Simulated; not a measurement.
**1T-HgF2 monolayer in a perpendicular field**

Aim: how the 1T-HgF2 monolayer screens a field along its normal, and what the field does to its bands. A positive field points along +c.

Calculated with an electronic-structure code; plane-wave DFT, PBE-D3(BJ), built-in PAW, in the first sound run; inputs show where later runs differ.

**1. Starting point**

The cell holds 3 atoms: 2 F and 1 Hg. Cell: a = 2.568 Å, b = 2.568 Å, c = 35.393 Å, α = 90.0°, β = 90.0°, γ = 120.0°. Vacuum lies along c.

**2. Relaxation**

The starting cell is a guess, so the in-plane lattice and the atoms are relaxed first, with the slab cut off from its images along the normal.

Contents of input.yaml:

```yaml
crystal:
  lattice:
    - [2.568164, 0.0, 0.0]
    - [-1.284082, 2.2240952651, 0.0]
    - [0.0, 0.0, 35.3925758558]
  atoms:
    - { symbol: F, position: [0.6666666667, 0.3333333333, 0.4690249183] }
    - { symbol: Hg, position: [0.0, 0.0, 0.5] }
    - { symbol: F, position: [0.3333333333, 0.6666666667, 0.5309750817] }
  periodic: [true, true, false]
kpoints:
  mp_grid: { grid: [12, 12, 1] }
hamiltonian:
  xc: pbe
  dispersion: d3bj
scf:
  occupations: { method: fermi_dirac, width: 0.05 }
  convergence: { dr2_threshold: 1.0e-09 }
relax:
  f_tol: 0.004
  max_steps: 90
  cell: {}
output:
  write_potential: true
  write_density: true
  volumetric_format: npy
```

Command:

```sh
$ dft run input.yaml --threads 2 --pin off --max-ram 3072MiB --backend cpu --events-out ev --progress --plain --runs-dir out
```

Numbers of over 12 decimals in the logs are rounded to 6 here.

Output:

```text
Warning: relax.cell: scf.convergence.dr2_threshold = 1e-9 eV is looser than the 2.01804256465e-10 eV advised for a relaxation that steers and ends on the stress (1e-10 eV for each atom of the cell: 3, times the square of relax.cell.stress_2d_tol = 0.05 N/m over 12.2 Å (the atoms' height at the walk's start and 5 Å past either face), 4.101e-2 GPa, over a crystal's default 0.05). What an SCF threshold leaves in a stress goes as its square root, and in the free energy as the threshold itself, and one threshold admits the most on a small cell: [figures from the program's tests cut] Set scf.convergence.dr2_threshold to 2.01804256465e-10 eV or tighter. [rest of the remark cut]
Engine: dft, x86_64-unknown-linux-gnu
Pseudopotentials: kind: paw
Pseudopotential: F, paw, valence charge 7, recommended cutoff 420 eV (normal), F.paw
Pseudopotential: Hg, paw, valence charge 20, recommended cutoff 420 eV (normal), Hg.paw
Functional definition: PBE
  parameter kappa = 0.804
  parameter beta = 0.066725
  exchange = pbe_x(kappa = kappa, mu = beta*pi^2/3)
  correlation = pbe_c(beta = beta)
Crystal: 3 atoms, lattice volume = 202.157 Å³
Basis set: ecut = 420 eV, 4037 PW (Γ), exchange–correlation on 36×36×480 points (8 copies of the dense FFT grid, shifted against one another)
Bands: 21, of which v1, the nominal top of the filled ones, is band 17 counted from 1 (16 counted from 0)
Symmetry: 12 space group operations
Space group: P-3m1 (ITA 164), of the structure as read, at distance tolerance 5.9e-5 Å
k-points: 19 of 144
Non-local potential: F, projectors of the file, l = 0: 2, l = 1: 2, l = 2: 1
Non-local potential: Hg, projectors of the file, l = 0: 3, l = 1: 2, l = 2: 2, l = 3: 1
PAW form: soft (Blöchl's): semilocal exchange-correlation on the pseudo side does not see the compensation charge
PAW one-centre angular grid: F, 110 points (default); XC on 64 Gauss nodes
PAW one-centre angular grid: Hg, 590 points (default); XC on 64 Gauss nodes
Initial density: superposition of atomic densities (neutral atoms: chi_scale 0, normalization atom), corrected by the library's trained network
Initial wavefunctions: pseudopotential atomic-orbital guess
Functional: x = pbe(κ = 0.804, μ = 0.219515), c = pbe(β = 0.066725)
SCF iter   1: F=—  HF=-15414.158206 eV  |F-HF|=—  |Δ(HF+E_count)|=         —  Δρ=1.12e-2  dr2=1.34e-1  ethr=1.77e-3  ⟨swp⟩=17.2  Hψ=4278  notcnv=0
preconditioner: auto → Resta (q_TF=auto, 2.027 Å⁻¹)  ε∞=1.5  [insulator: Δε(μ)=1.568 eV  Ē_g=18.574 eV  σ=0.050 eV  W_gap=1.00  n_scr=22 (ndim 8)  ℏωp=13.3 eV  f_vac=0.856  D(μ)=0.00/eV (n_scr^D=0)  ε∞_Penn≈1.5  vacuum switching on, ρ_ref=2.5e-2 e/Å³]
SCF iter   2: F=—  HF=-15414.126026 eV  |F-HF|=—  |Δ(HF+E_count)|=   3.22e-2  Δρ=4.04e-3  dr2=9.27e-3  ethr=3.95e-4  ⟨swp⟩=5.2  Hψ=1242  notcnv=0
SCF iter   3: F=—  HF=-15414.128090 eV  |F-HF|=—  |Δ(HF+E_count)|=   2.06e-3  Δρ=1.43e-3  dr2=1.24e-3  ethr=2.73e-5  ⟨swp⟩=4.3  Hψ=1141  notcnv=0
SCF iter   4: F=—  HF=-15414.128133 eV  |F-HF|=—  |Δ(HF+E_count)|=   4.35e-5  Δρ=4.57e-4  dr2=2.17e-4  ethr=3.64e-6  ⟨swp⟩=4.1  Hψ=1186  notcnv=0
SCF iter   5: F=—  HF=-15414.128127 eV  |F-HF|=—  |Δ(HF+E_count)|=   6.38e-6  Δρ=6.57e-5  dr2=3.61e-6  ethr=6.38e-7  ⟨swp⟩=4.5  Hψ=1086  notcnv=0
SCF iter   6: F=—  HF=-15414.127995 eV  |F-HF|=—  |Δ(HF+E_count)|=   1.32e-4  Δρ=2.56e-5  dr2=7.93e-7  ethr=1.06e-8  ⟨swp⟩=4.3  Hψ=1138  notcnv=0
SCF iter   7: F=—  HF=-15414.127995 eV  |F-HF|=—  |Δ(HF+E_count)|=   2.46e-7  Δρ=3.61e-6  dr2=1.59e-8  ethr=2.33e-9  ⟨swp⟩=3.2  Hψ=907  notcnv=0
SCF iter   8: F=-15414.127995 eV  HF=-15414.127995 eV  |F-HF|=5.82e-10  |Δ(HF+E_count)|=   1.43e-8  Δρ=4.58e-7  dr2=1.61e-10  ethr=2.94e-12  ⟨swp⟩=12.8  Hψ=4480  notcnv=0
SCF 1 converged in 8 iterations: F = -15414.127995 eV  dr2 = 1.61e-10
  greatest PAW one-centre occupation: 1.003 electrons in one spin orbital (limit 2), on the Hg atom at site 1 (counted from 0), in its partial waves of l = 1
relax step   1: F+E_penalty+E_count = -15414.12799495 eV  Δ(F+E_penalty+E_count) = +0.000e0 eV  max|allowed force component| = 2.046e1 eV/Å  Δτ_max = 0.0000 Å  P = +156.181 N/m  Ω = 202.157 Å³  fix = [c, alpha, beta]  reactions: c +0.000 N/m  (8 SCF iters, accepted)
Crystal: 3 atoms, lattice volume = 212.201 Å³
Basis set: ecut = 420 eV, 4265 PW (Γ), exchange–correlation on 36×36×480 points (8 copies of the dense FFT grid, shifted against one another)
Initial density: handed on by an earlier stage of this run
Initial wavefunctions: those handed on with the density
iter 1 solved again at ethr=1.73e-3 eV; its pass at ethr=3.10e-3 eV (dr2=5.90e-1 eV) is discarded
SCF iter   1: F=—  HF=-15422.230578 eV  |F-HF|=—  |Δ(HF+E_count)|=         —  Δρ=1.89e-2  dr2=5.86e-1  ethr=1.73e-3  ⟨swp⟩=1.5  Hψ=3534  notcnv=0
preconditioner: auto → Resta (q_TF=auto, 2.011 Å⁻¹)  ε∞=1.6  [insulator: Δε(μ)=1.400 eV  Ē_g=16.641 eV  σ=0.050 eV  W_gap=1.00  n_scr=22 (ndim 8)  ℏωp=13.0 eV  f_vac=0.849  D(μ)=0.00/eV (n_scr^D=0)  ε∞_Penn≈1.6  vacuum switching on, ρ_ref=2.0e-2 e/Å³]
SCF iter   2: F=—  HF=-15422.000417 eV  |F-HF|=—  |Δ(HF+E_count)|=   2.30e-1  Δρ=5.48e-3  dr2=3.34e-2  ethr=1.72e-3  ⟨swp⟩=5.3  Hψ=1104  notcnv=0
SCF iter   3: F=—  HF=-15421.992788 eV  |F-HF|=—  |Δ(HF+E_count)|=   7.63e-3  Δρ=1.23e-3  dr2=1.19e-3  ethr=9.82e-5  ⟨swp⟩=4.7  Hψ=1278  notcnv=0  defer=1
SCF iter   4: F=—  HF=-15421.992985 eV  |F-HF|=—  |Δ(HF+E_count)|=   1.98e-4  Δρ=3.70e-4  dr2=1.73e-4  ethr=3.50e-6  ⟨swp⟩=3.9  Hψ=1112  notcnv=0
SCF iter   5: F=—  HF=-15421.992964 eV  |F-HF|=—  |Δ(HF+E_count)|=   2.15e-5  Δρ=2.25e-4  dr2=6.35e-5  ethr=5.09e-7  ⟨swp⟩=3.5  Hψ=933  notcnv=0
SCF iter   6: F=—  HF=-15421.993077 eV  |F-HF|=—  |Δ(HF+E_count)|=   1.14e-4  Δρ=3.88e-5  dr2=1.77e-6  ethr=1.87e-7  ⟨swp⟩=3.6  Hψ=908  notcnv=0
SCF iter   7: F=—  HF=-15421.993046 eV  |F-HF|=—  |Δ(HF+E_count)|=   3.10e-5  Δρ=9.46e-6  dr2=6.92e-8  ethr=5.22e-9  ⟨swp⟩=3.4  Hψ=987  notcnv=0
SCF iter   8: F=—  HF=-15421.993047 eV  |F-HF|=—  |Δ(HF+E_count)|=   6.45e-8  Δρ=2.45e-6  dr2=7.10e-9  ethr=2.04e-10  ⟨swp⟩=3.9  Hψ=1095  notcnv=0
SCF iter   9: F=-15421.993047 eV  HF=-15421.993047 eV  |F-HF|=1.76e-10  |Δ(HF+E_count)|=  6.97e-10  Δρ=2.48e-7  dr2=4.72e-11  ethr=2.94e-12  ⟨swp⟩=14.2  Hψ=3815  notcnv=0
SCF 2 converged in 9 iterations: F = -15421.993047 eV  dr2 = 4.72e-11
  greatest PAW one-centre occupation: 1.001 electrons in one spin orbital (limit 2), on the Hg atom at site 1 (counted from 0), in its partial waves of l = 1
[...]
relax step  16: F+E_penalty+E_count = -15428.83805449 eV  Δ(F+E_penalty+E_count) = -2.191e-2 eV  max|allowed force component| = 5.137e-2 eV/Å  Δτ_max = 0.1275 Å  P = -0.576 N/m  Ω = 406.056 Å³  energy of the carried Pulay correction = -4.530e-2 eV  fix = [c, alpha, beta]  reactions: c -0.000 N/m  (9 SCF iters, accepted)
relax step  17: F+E_penalty+E_count = -15428.84425528 eV  Δ(F+E_penalty+E_count) = -6.201e-3 eV  max|allowed force component| = 1.419e-2 eV/Å  Δτ_max = 0.0077 Å  P = -0.008 N/m  Ω = 401.621 Å³  energy of the carried Pulay correction = -4.088e-2 eV  fix = [c, alpha, beta]  reactions: c -0.000 N/m  (7 SCF iters, accepted)
relax step  18: F+E_penalty+E_count = -15428.84379771 eV  Δ(F+E_penalty+E_count) = +4.576e-4 eV  max|allowed force component| = 1.625e-3 eV/Å  Δτ_max = 0.0051 Å  P = +0.006 N/m  Ω = 402.139 Å³  energy of the carried Pulay correction = -4.140e-2 eV  fix = [c, alpha, beta]  reactions: c +0.000 N/m  (6 SCF iters, accepted)
relax step  19: F+E_penalty+E_count = -15428.90230205 eV  Δ(F+E_penalty+E_count) = -5.850e-2 eV  max|allowed force component| = 6.186e-3 eV/Å  Δτ_max = 0.0000 Å  P = +0.675 N/m  Ω = 402.139 Å³  fix = [c, alpha, beta]  reactions: c +0.000 N/m  stress off target by 6.75e-1 N/m on what of the cell is left free  SCF on the basis re-selected at this cell (its energy is not comparable with the rows above)  (7 SCF iters)
relax step  20: F+E_penalty+E_count = -15428.90460323 eV  Δ(F+E_penalty+E_count) = -2.301e-3 eV  max|allowed force component| = 1.450e-3 eV/Å  Δτ_max = 0.0193 Å  P = +0.263 N/m  Ω = 408.093 Å³  energy of the carried Pulay correction = -2.527e-3 eV  fix = [c, alpha, beta]  reactions: c +0.000 N/m  (8 SCF iters, accepted)
relax step  21: F+E_penalty+E_count = -15428.90379438 eV  Δ(F+E_penalty+E_count) = +8.089e-4 eV  max|allowed force component| = 3.579e-3 eV/Å  Δτ_max = 0.0127 Å  P = +0.011 N/m  Ω = 411.911 Å³  energy of the carried Pulay correction = -4.320e-3 eV  fix = [c, alpha, beta]  reactions: c +0.000 N/m  (7 SCF iters, accepted)
iter 1 solved again at ethr=2.08e-6 eV; its pass at ethr=3.10e-3 eV (dr2=7.06e-4 eV) is discarded
SCF iter   1: F=—  HF=-15428.905483 eV  |F-HF|=—  |Δ(HF+E_count)|=         —  Δρ=1.32e-4  dr2=6.47e-6  ethr=2.08e-6  ⟨swp⟩=4.5  Hψ=4130  notcnv=0
preconditioner: auto → Resta (q_TF=auto, 1.800 Å⁻¹)  ε∞=1.5  [insulator: Δε(μ)=1.860 eV  Ē_g=13.207 eV  σ=0.050 eV  W_gap=1.00  n_scr=20 (ndim 8)  ℏωp=9.3 eV  f_vac=0.866  D(μ)=0.00/eV (n_scr^D=0)  ε∞_Penn≈1.5  vacuum switching on, ρ_ref=1.3e-2 e/Å³]
SCF iter   2: F=—  HF=-15428.907288 eV  |F-HF|=—  |Δ(HF+E_count)|=   1.80e-3  Δρ=6.21e-5  dr2=2.77e-6  ethr=1.90e-8  ⟨swp⟩=3.3  Hψ=980  notcnv=0
SCF iter   3: F=—  HF=-15428.908015 eV  |F-HF|=—  |Δ(HF+E_count)|=   7.27e-4  Δρ=3.28e-5  dr2=6.49e-7  ethr=8.14e-9  ⟨swp⟩=3.3  Hψ=793  notcnv=0
SCF iter   4: F=—  HF=-15428.908343 eV  |F-HF|=—  |Δ(HF+E_count)|=   3.28e-4  Δρ=2.41e-6  dr2=6.31e-9  ethr=1.91e-9  ⟨swp⟩=2.9  Hψ=792  notcnv=0
iter 5 met the thresholds in force, and the SCF goes on: an eigenvalue changes by 2.95 meV, over its tolerance of 1.05 meV (output.eigenvalues, Limitations)
SCF iter   5: F=-15428.908348 eV  HF=-15428.908348 eV  |F-HF|=4.17e-7  |Δ(HF+E_count)|=   4.87e-6  Δρ=3.92e-7  dr2=2.03e-10  ethr=2.94e-12  ⟨swp⟩=21.1  Hψ=3760  notcnv=0
iter 6 met the thresholds in force, and the SCF goes on: an eigenvalue changes by 6.23 meV, over its tolerance of 1.01 meV (output.eigenvalues, Limitations)
SCF iter   6: F=-15428.908348 eV  HF=-15428.908348 eV  |F-HF|=3.49e-8  |Δ(HF+E_count)|=   3.82e-7  Δρ=6.77e-8  dr2=1.16e-11  ethr=1.00e-12  ⟨swp⟩=9.9  Hψ=2744  notcnv=0
Mixer restart at iter 6: flushing history
SCF iter   7: F=-15428.908348 eV  HF=-15428.908348 eV  |F-HF|=3.27e-11  |Δ(HF+E_count)|=   3.50e-8  Δρ=2.52e-8  dr2=3.83e-12  ethr=1.00e-12  ⟨swp⟩=9.0  Hψ=2476  notcnv=0
SCF 22 converged in 7 iterations: F = -15428.908348 eV  dr2 = 3.83e-12
relax step  22: F+E_penalty+E_count = -15428.90834823 eV  Δ(F+E_penalty+E_count) = -4.554e-3 eV  max|allowed force component| = 3.102e-3 eV/Å  Δτ_max = 0.0000 Å  P = +0.044 N/m  Ω = 411.911 Å³  fix = [c, alpha, beta]  reactions: c +0.000 N/m  stress off target by 4.38e-2 N/m on what of the cell is left free  SCF on the basis re-selected at this cell (its energy is not comparable with the rows above)  (7 SCF iters)
basis re-selected at this cell: Δ(F+E_penalty+E_count) = -4.554e-3 eV, ΔP = +0.033 N/m vs the last step (what re-selecting the basis moved, of the pressure what is left beyond the Pulay correction that the steps carried, after the strain that the cell walked since its last selection, with what the two solves' SCF thresholds leave and, on support functions, any second-order correction that the steps lacked; it is no m [...]
WARN: The output density's exchange-correlation potential varies sharply where the density is thin. Do not read a vacuum level from v_tot or v_xc, or from such a field of the output density. On a cell that repeats whose density bears no net charge and no dipole along the vacuum's axis use v_es (v_loc + v_h of the components); under efield.dipole_correction with no amplitude use v_es + v_field, which holds any externa [...]
SCF converged after 7 iterations
an eigenvalue changed by more than its tolerance at an iteration that met the thresholds in force, so the SCF went on 2 times, its first undamped step at iteration 6: the last check found none over its tolerance
Free energy (F): -15428.908348 eV
Harris-Foulkes:  -15428.908348 eV  (|F-HF|=3.27e-11)
Internal energy: -15428.908348 eV  (E = F + TS)
E sigma→0 (E₀):  -15428.908348 eV
Fermi energy:    -7.199375 eV
--- Per-component energies (eV) ---
  E_band       = -1005.311256
  E_kinetic    = 1011.135699
  E_local      = -75244.081164  (includes V_loc(G=0)·N_el)
  E_nonlocal   = 223.991076
  E_hartree    = 37018.628704
  E_xc         = -376.435182
  E_vxc        = -462.030453  (∫ρ·V_xc dr)
  E_paw        = -10345.284451  (= ΣΔE_a)
  E_vpaw       = -571.589370  (= ΣTr[D̂ρ^β])
  E_aug_tail   = 0.005272  (compensation charges beyond the density's cutoff)
  E_ewald      = 32283.379066
  E_disp       = -0.247367  (pairwise vdW)
  E_smearing   = -0.000000  (= −TS)
  E_closure    = 0.000000  (closes the sum)
  Σ components = -15428.908348   (vs F -15428.908348, Δ=0.00e0)
--- Forces (eV/Å), atoms counted from 1 ---
  atom   1  F     -0.00000000     0.00000000     0.00310188
  atom   2  Hg    -0.00000000     0.00000000     0.00000000
  atom   3  F      0.00000000    -0.00000000    -0.00310188
  max |Σ_I F_I| component: 4.63e-18 eV/Å
--- 2D stress c σ (N/m, compression-positive) ---
        0.043832       0.000000      -0.000000
        0.000000       0.043832      -0.000000
       -0.000000      -0.000000       0.000000
  P = ½ c Tr σ = 0.0438 N/m
--- Band table (eV; the first three rows and the last of 19) ---
  k-point 0: bands = [... 13 lower, -10.0851, -9.7213, -8.1836, -8.1836, -6.3232, -1.7321 (-1.7321°), -0.1780, 0.0854]
  k-point 1: bands = [... 13 lower, -9.8637, -9.6888, -8.2874, -8.2105, -6.1547, -1.5980 (-1.5980°), -0.0848, 0.1911]
  k-point 2: bands = [... 13 lower, -9.7838, -9.6182, -8.5499, -8.2728, -5.6936, -1.2262 (-1.2262°), 0.1891, 0.5064]
  k-point 18: bands = [... 13 lower, -10.1409, -10.1409, -8.7967, -8.7967, -3.2963, 1.5766, 1.7800, 1.7800]
  ° read free of the cell's end (the report's vacuum.weakly_bound_levels)
--- Relaxed structure (18 steps of the walk, 18 accepted, 4 SCFs on fresh bases) ---
  F+E_penalty+E_count = -15428.90834823 eV   max|allowed force component| = 3.102e-3 eV/Å   (the final SCF, on the basis selected at the relaxed cell)
  cell:  # Å, volume = 411.9108 Å³
    - [3.665896, 0, 0]
    - [-1.832948, 3.174759, 0]
    - [0, 0, 35.3925758558]
  atoms:
    - { symbol: F, position: [0.666667, 0.333333, 0.471332] }
    - { symbol: Hg, position: [0, 0, 0.500000] }
    - { symbol: F, position: [0.333333, 0.666667, 0.528668] }
```

Run time: 1.7 min. Hardware: 2 threads of Intel Xeon Platinum 8375C at 2.90GHz (Ice Lake), shared host; peak memory 0.69 GiB; 3.3 min of CPU time.

Relaxation path:

| step | energy less that of the first step (eV) | largest force component (eV/Å) | volume (Å³) |
| --- | --- | --- | --- |
| 1 | 0.0000 | 20.4556 | 202.16 |
| 2 | -7.8651 | 10.1541 | 212.20 |
| 3 | -11.6306 | 3.8292 | 229.11 |
| 4 | -12.8523 | 1.4735 | 250.71 |
| 5 | -13.2067 | 0.3875 | 273.11 |
| 6 | -13.2206 | 0.0961 | 275.95 |
| 7 | -13.2220 | 0.0007 | 275.42 |
| 8 | -13.2221 | 0.0001 | 275.28 |
| 9* | -13.7150 | 0.0215 | 275.28 |
| 10 | -14.0396 | 0.0361 | 298.76 |
| 11 | -14.2495 | 0.1333 | 323.26 |
| 12 | -14.3252 | 0.1091 | 348.67 |
| 13 | -14.3252 | 0.0017 | 351.33 |
| 14* | -14.5739 | 0.0087 | 351.33 |
| 15 | -14.6881 | 0.2019 | 378.49 |
| 16 | -14.7101 | 0.0514 | 406.06 |
| 17 | -14.7163 | 0.0142 | 401.62 |
| 18 | -14.7158 | 0.0016 | 402.14 |
| 19* | -14.7743 | 0.0062 | 402.14 |
| 20 | -14.7766 | 0.0014 | 408.09 |
| 21 | -14.7758 | 0.0036 | 411.91 |
| 22* | -14.7804 | 0.0031 | 411.91 |

Relaxation steps marked * repeat the geometry before them on a plane-wave basis chosen anew for their cell, so energy and pressure can jump there.

The run keeps the 12 symmetry operations that it works with, so distortions that break them were not tested.

| cell as run | before | after | change |
| --- | --- | --- | --- |
| a (Å) | 2.568 | 3.666 | +42.7 % |
| b (Å) | 2.568 | 3.666 | +42.7 % |

The atoms that moved most (Å, along periodic axes as changes of fractional coordinates times the final cell, across vacuum about the mean position):

| atom | dx | dy | dz | length |
| --- | --- | --- | --- | --- |
| F3 | 0.000 | 0.000 | -0.082 | 0.082 |
| F1 | 0.000 | 0.000 | 0.082 | 0.082 |

Final coordinates:

```xyz
3
Lattice="3.6659 0.0000 0.0000 -1.8329 3.1748 0.0000 0.0000 0.0000 35.3926" Properties=species:S:1:pos:R:3
F     1.8329    1.0583   16.6816
Hg    0.0000    0.0000   17.6963
F     0.0000    2.1165   18.7109
```

Numbers from this step:

```
gap on the k-mesh : 1.860 eV
```

The lattice constant a goes from 2.568 to 3.666 Å.

(Continued in part 2 of 4.)

[Logs are printed without paths, hosts, clocks, repeated set-up lines and the standing remarks that a program may print on its own settings, such as how far it seeks lower states.]

[Hosts, paths, dates, database ids (printed as entryN), source tags and the programs' standing remarks are cut or masked in the printed files.]

[Maps of the electrostatic potential energy from the program leave out the sawtooth potential of an applied field or a dipole correction, so their vacuum need not be flat; planar profiles and work functions include it.]
